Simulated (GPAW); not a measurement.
# carbon nanotube (4, 4); a Li atom over a ring: current against bias, fitted and tested on a withheld row

System: carbon nanotube (4, 4); a Li atom over a ring, 192 C and 1 Li in the cell. Cell as run: a = 13.424, b = 13.424, c = 29.514 Å, angles 90.0, 90.0, 90.0°, 193 atoms. From the study “Ballistic transport through a carbon nanotube (4, 4); a Li atom over a ring, cheap and dear”.

Method: GPAW LCAO, PAW setups; Landauer transmission from Green's functions with principal layers (ASE), zero bias; GPAW LCAO, PAW setups; Landauer transmission from Green's functions with principal layers (ASE), zero bias (GPAW 26.7.0). Settings shared by all rows: szp(dzp) basis, PBE, grid spacing 0.2 Å, smearing width 0.1 eV, energies (-2, 2, 0.05) eV, broadening 0.0001 eV, 1×1×3 SCF mesh, 15 k-points along the leads, period 7.37854 Å, temperature 77 K, collinear spin, repeats 2, starting moments on C, summing to 2 μB. The geometry was built from estimated bond lengths and not relaxed, so the numbers describe this model structure. The currents use the zero-bias T(E) throughout, which holds only while the bias is small against the distance to the nearest feature. One magnetic start was tried; another order may lie lower.

Current through one cell, from the zero-bias transmission. not self-consistent under bias; the bias window is split evenly.

The table, with one value held back:

```csv
bias (V),current (μA)
0.1,15.5
0.2,30.9
0.5,77.3
1,?
1.5,228.2
2,305.3
```

Q: Fit the rows given and predict the current at bias = 1 V.

**Law.** With a transmission fixed at zero bias and a window split evenly, the current is odd in the bias: the first term is the conductance and the next ones follow the change of the transmission across the window. In symbols, I = c1 V + c3 V³ + c5 V⁵, with current in μA.

**Fit.** Least squares on 5 rows gives c1 = 155.036, c3 = -2.1795 and c5 = 0.39576.

```csv
bias (V),computed,fit,computed − fit
0.1,15.5,15.50,0.00
0.2,30.9,30.99,-0.09
0.5,77.3,77.26,0.04
1.5,228.2,228.20,0.00
2,305.3,305.30,0.00
```

In this fit the linear term is a conductance of 2 G₀ (G₀ = 77.48 μS).

**Prediction.** At bias = 1 V the law predicts 153.25 μA. The computed value is 154.6 μA, 1.35 above the prediction (0.9 % of it). The row lies between fitted rows, so this is an interpolation. The miss is 30 times the rms residual of the fit, 0.04.

Cost of the run (GPAW, transmission, PBE, LCAO, spin-polarised, LiC192, 193 atoms, k-mesh 1×1×3, basis szp(dzp), transverse mesh 1×1): 80 min of wall time on 1 thread of Arm Neoverse V1, shared host.

[Logs are printed without paths, hosts, clocks, repeated set-up lines and the standing remarks that a program may print on its own settings, such as how far it seeks lower states.]

[Hosts, paths, dates, database ids (printed as entryN), source tags and the programs' standing remarks are cut or masked in the printed files.]
